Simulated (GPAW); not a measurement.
**free-standing square Fe monolayer, spacing 2.394 A: which magnetic order is lowest**

Aim: find out whether free-standing square Fe monolayer, spacing 2.394 A carries moments, and which collinear order costs least.

Method: LDA; plane waves with GPAW's PAW setups, scalar-relativistic, in GPAW 26.7.0.

Most raw output is cut from this account.

## (1) Starting point

The cell holds 1 atom: 1 Fe. Cell: a = 2.394 Å, b = 2.394 Å, c = 14.000 Å, α = 90.0°, β = 90.0°, γ = 90.0°. model lattice. Vacuum lies along c.

Coordinates:

```
Fe
1.0
     2.39400    0.00000    0.00000
     0.00000    2.39400    0.00000
     0.00000    0.00000   14.00000
Fe
1
Direct
  0.00000 0.00000 0.50000
```

## (2) Run 1 (ferro +)

The parallel start comes first: it fits the smallest cell, keeps the most symmetry and shows whether parallel moments form.

order1.py

```python
import json
import numpy as np
from ase import Atoms
from ase.parallel import paropen, parprint
from gpaw import GPAW

atoms = Atoms(['Fe'],
    cell=[[2.394, 0.0, 0.0],
         [0.0, 2.394, 0.0],
         [0.0, 0.0, 14.0]],
    scaled_positions=[[0.0, 0.0, 0.5]],
    pbc=True,
    magmoms=[2.8])
atoms.calc = GPAW(mode={'name': 'pw', 'ecut': 550},
    xc='LDA',
    kpts={'size': (12, 12, 1), 'gamma': True},
    occupations={'name': 'fermi-dirac', 'width': 0.05},
    convergence={'density': 1e-05, 'energy': 1e-05},
    maxiter=200,
    symmetry={'tolerance': 1e-4},
    txt='order1.txt')
e = atoms.get_potential_energy(force_consistent=True)
res = {'free_energy': e, 'energy_sigma0': atoms.get_potential_energy(), 'fermi_energy': atoms.calc.get_fermi_level()}
res['moments'] = atoms.get_magnetic_moments().tolist()
res['total'] = atoms.get_magnetic_moment()
parprint('site moments (muB):', np.round(res['moments'], 3))
parprint(f"total moment: {res['total']:.3f} muB")
parprint(f'free energy: {e:.6f} eV')
atoms.calc.write('order1.gpw')
with paropen('results.json', 'w') as f:
    json.dump(res, f)
```

The run is started by

```console
> OMP_NUM_THREADS=1 python3 order1.py > order1.log
```

It took 12 s on 1 MPI rank of AMD EPYC 9R45, shared host; peak memory 0.18 GiB.

Numbers from this step:

| Item | Value |
| --- | --- |
| magnetization | 2.844 μB |
| final state | ferromagnetic |
| largest moment | 2.691 μB |

After 21 cycles the largest moment stands at 2.69 μB.

## (3) Start 2: antiferro q=(1/2,1/2,0) +-

Reversing part of the moments tests the sign of the couplings between them.

The cell is doubled to 2 atoms to hold this order. Its mesh is chosen so that both cells sample the same points.

order2.py

```python
import json
import numpy as np
from ase import Atoms
from ase.parallel import paropen, parprint
from gpaw import GPAW

atoms = Atoms(['Fe', 'Fe'],
    cell=[[4.788, 0.0, 0.0],
         [2.394, 2.394, 0.0],
         [0.0, 0.0, 14.0]],
    scaled_positions=[[0.0, 0.0, 0.5],
         [0.5, 0.0, 0.5]],
    pbc=True,
    magmoms=[2.8, -2.8])
atoms.calc = GPAW(mode={'name': 'pw', 'ecut': 550},
    xc='LDA',
    kpts={'size': (6, 12, 1), 'gamma': True},
    occupations={'name': 'fermi-dirac', 'width': 0.05},
    convergence={'density': 1e-05, 'energy': 1e-05},
    maxiter=200,
    symmetry={'tolerance': 1e-4},
    txt='order2.txt')
e = atoms.get_potential_energy(force_consistent=True)
res = {'free_energy': e, 'energy_sigma0': atoms.get_potential_energy(), 'fermi_energy': atoms.calc.get_fermi_level()}
res['moments'] = atoms.get_magnetic_moments().tolist()
res['total'] = atoms.get_magnetic_moment()
parprint('site moments (muB):', np.round(res['moments'], 3))
parprint(f"total moment: {res['total']:.3f} muB")
parprint(f'free energy: {e:.6f} eV')
atoms.calc.write('order2.gpw')
with paropen('results.json', 'w') as f:
    json.dump(res, f)
```

The run is started by

```console
> OMP_NUM_THREADS=1 python3 order2.py > order2.log
```

Elapsed: 71 s, on 1 MPI rank; peak memory 0.32 GiB.

This step gave:

| Property | Result |
| --- | --- |
| magnetization | 0 μB |
| final state | antiferromagnetic |
| largest moment | 2.269 μB |

It lies 318 meV a seeded atom over the first start, and its largest moment is 2.27 μB against 2.69 μB.

## (4) Start 3: antiferro q=(0,1/2,0) +-

An opposed order shows whether the pairs that it reverses prefer unlike signs.

This order needs a doubled cell of 2 atoms. Its mesh is chosen so that both cells sample the same points.

order3.py is the script of step 3 with these lines changed:

```diff
@@ -7,7 +7,7 @@
 atoms = Atoms(['Fe', 'Fe'],
-    cell=[[4.788, 0.0, 0.0],
-         [2.394, 2.394, 0.0],
+    cell=[[2.394, 0.0, 0.0],
+         [0.0, 4.788, 0.0],
          [0.0, 0.0, 14.0]],
     scaled_positions=[[0.0, 0.0, 0.5],
-         [0.5, 0.0, 0.5]],
+         [0.0, 0.5, 0.5]],
     pbc=True,
@@ -16,3 +16,3 @@
     xc='LDA',
-    kpts={'size': (6, 12, 1), 'gamma': True},
+    kpts={'size': (12, 6, 1), 'gamma': True},
     occupations={'name': 'fermi-dirac', 'width': 0.05},
@@ -21,3 +21,3 @@
     symmetry={'tolerance': 1e-4},
-    txt='order2.txt')
+    txt='order3.txt')
 e = atoms.get_potential_energy(force_consistent=True)
@@ -29,3 +29,3 @@
 parprint(f'free energy: {e:.6f} eV')
-atoms.calc.write('order2.gpw')
+atoms.calc.write('order3.gpw')
 with paropen('results.json', 'w') as f:
```

The run is started by

```console
> OMP_NUM_THREADS=1 python3 order3.py > order3.log
```

Elapsed: 38 s, on 1 MPI rank; peak memory 0.28 GiB.

Spin moment in the augmentation sphere by atom:

| atom | spin moment in the augmentation sphere (μB) |
| --- | --- |
| Fe1 | 2.42 |
| Fe2 | -2.42 |

Numbers from this step:

| Item | Value |
| --- | --- |
| magnetization | 0 μB |
| final state | antiferromagnetic |

It lies 153 meV a seeded atom over the first start, and its largest moment is 2.42 μB against 2.69 μB.

## (5) Start 4: no spin polarisation

This run holds no moments, which gives a state to set the others against.

nospin.py

```python
import json
import numpy as np
from ase import Atoms
from ase.parallel import paropen, parprint
from gpaw import GPAW

atoms = Atoms(['Fe'],
    cell=[[2.394, 0.0, 0.0],
         [0.0, 2.394, 0.0],
         [0.0, 0.0, 14.0]],
    scaled_positions=[[0.0, 0.0, 0.5]],
    pbc=True)
atoms.calc = GPAW(mode={'name': 'pw', 'ecut': 550},
    xc='LDA',
    kpts={'size': (12, 12, 1), 'gamma': True},
    occupations={'name': 'fermi-dirac', 'width': 0.05},
    convergence={'density': 1e-05, 'energy': 1e-05},
    maxiter=200,
    symmetry={'tolerance': 1e-4},
    txt='nospin.txt')
e = atoms.get_potential_energy(force_consistent=True)
res = {'free_energy': e, 'energy_sigma0': atoms.get_potential_energy(), 'fermi_energy': atoms.calc.get_fermi_level()}
parprint(f'free energy: {e:.6f} eV')
atoms.calc.write('nospin.gpw')
with paropen('results.json', 'w') as f:
    json.dump(res, f)
```

The run is started by

```console
> OMP_NUM_THREADS=1 python3 nospin.py > nospin.log
```

The job ended after 6.9 s (1 MPI rank; peak memory 0.16 GiB).

Numbers from this step:

```
final state : non-magnetic (no spin polarisation)
```

It lies 596 meV a seeded atom over the first start.

## (6) Another try

An input with a fault is tried, to see how the program answers.

run.py

```python
import json
import numpy as np
from ase import Atoms
from ase.parallel import paropen, parprint
from gpaw import GPAW

atoms = Atoms(['Fe'],
    cell=[[2.394, 0.0, 0.0],
         [0.0, 2.394, 0.0],
         [0.0, 0.0, 14.0]],
    scaled_positions=[[0.0, 0.0, 0.5]],
    pbc=True,
    magmoms=[2.8])
atoms.calc = GPAW(mode={'name': 'pw', 'ecut': 550},
    xc='LDA',
    kpts={'size': (12, 12, 1), 'gamma': True},
    occupations={'name': 'fermi-dirac', 'width': 0.05},
    convergence={'density': 1e-05, 'energy': 1e-05},
    encut=500,
    maxiter=75,
    symmetry={'tolerance': 1e-4},
    txt='run.txt')
e = atoms.get_potential_energy(force_consistent=True)
res = {'free_energy': e, 'energy_sigma0': atoms.get_potential_energy(), 'fermi_energy': atoms.calc.get_fermi_level()}
res['moments'] = atoms.get_magnetic_moments().tolist()
res['total'] = atoms.get_magnetic_moment()
parprint('site moments (muB):', np.round(res['moments'], 3))
parprint(f"total moment: {res['total']:.3f} muB")
parprint(f'free energy: {e:.6f} eV')
atoms.calc.write('run.gpw')
with paropen('results.json', 'w') as f:
    json.dump(res, f)
```

The run is started by

```console
> OMP_NUM_THREADS=1 python3 run.py > run.log
```

It took 1.1 s on 1 MPI rank; peak memory 0.1 GiB.

The input was rejected at the start.

The program's message: “TypeError: GPAW() got an unexpected keyword argument 'encut'”

The fault put into the input: a keyword of another program.

The cutoff belongs in the mode.

## (7) Ranking

These are free energies at a smearing of 0.05 eV, so its entropy term is in the differences. They are divided by the number of seeded atoms, so that cells of unlike size compare. Wavevectors q in the names are fractions of the reciprocal vectors of the first run's cell.

Orders:

| start | final state | typed order kept | energy over the lowest (meV a seeded atom) | largest site moment (μB) | net moment (μB a primitive cell) | mesh matched | CPU time (s) |
| --- | --- | --- | --- | --- | --- | --- | --- |
| ferro + | ferromagnetic | yes | 0 | 2.691 | 2.844 | yes | 11.57 |
| antiferro q=(1/2,1/2,0) +- | antiferromagnetic | yes | 317.9 | 2.269 | 1.43e-4 | yes | 70.98 |
| antiferro q=(0,1/2,0) +- | antiferromagnetic | yes | 152.9 | 2.423 | 0 | yes | 37.83 |
| no spin polarisation | non-magnetic | - | 596.3 | 0 | 0 | yes | 6.84 |

## (8) Summary of results

```yaml
lowest_state_found: ferromagnetic (typed ferro +)
largest_site_moment: 2.69 μB
next_state: antiferromagnetic, 153 meV a seeded atom higher
energy_gained_by_spin_polarisation: 596 meV a seeded atom
```

In words: The lowest state found is ferromagnetic, reached from the start ferro +, with moments up to 2.69 μB. The next state costs 153 meV a seeded atom. Only 4 starts are shown; other collinear patterns, canted and longer-period orders are not.

[Logs and program files are shortened in this print: banners, set-up blocks, solver, clock and traceback lines can be left out without a mark of their own.]

[Logs are printed without paths, hosts, clocks, repeated set-up lines and the standing remarks that a program may print on its own settings, such as how far it seeks lower states.]

[Hosts, paths, dates, database ids (printed as entryN), source tags and the programs' standing remarks are cut or masked in the printed files.]

[Where a cell is said to come from a database of computed structures, the database is the Materials Project.]
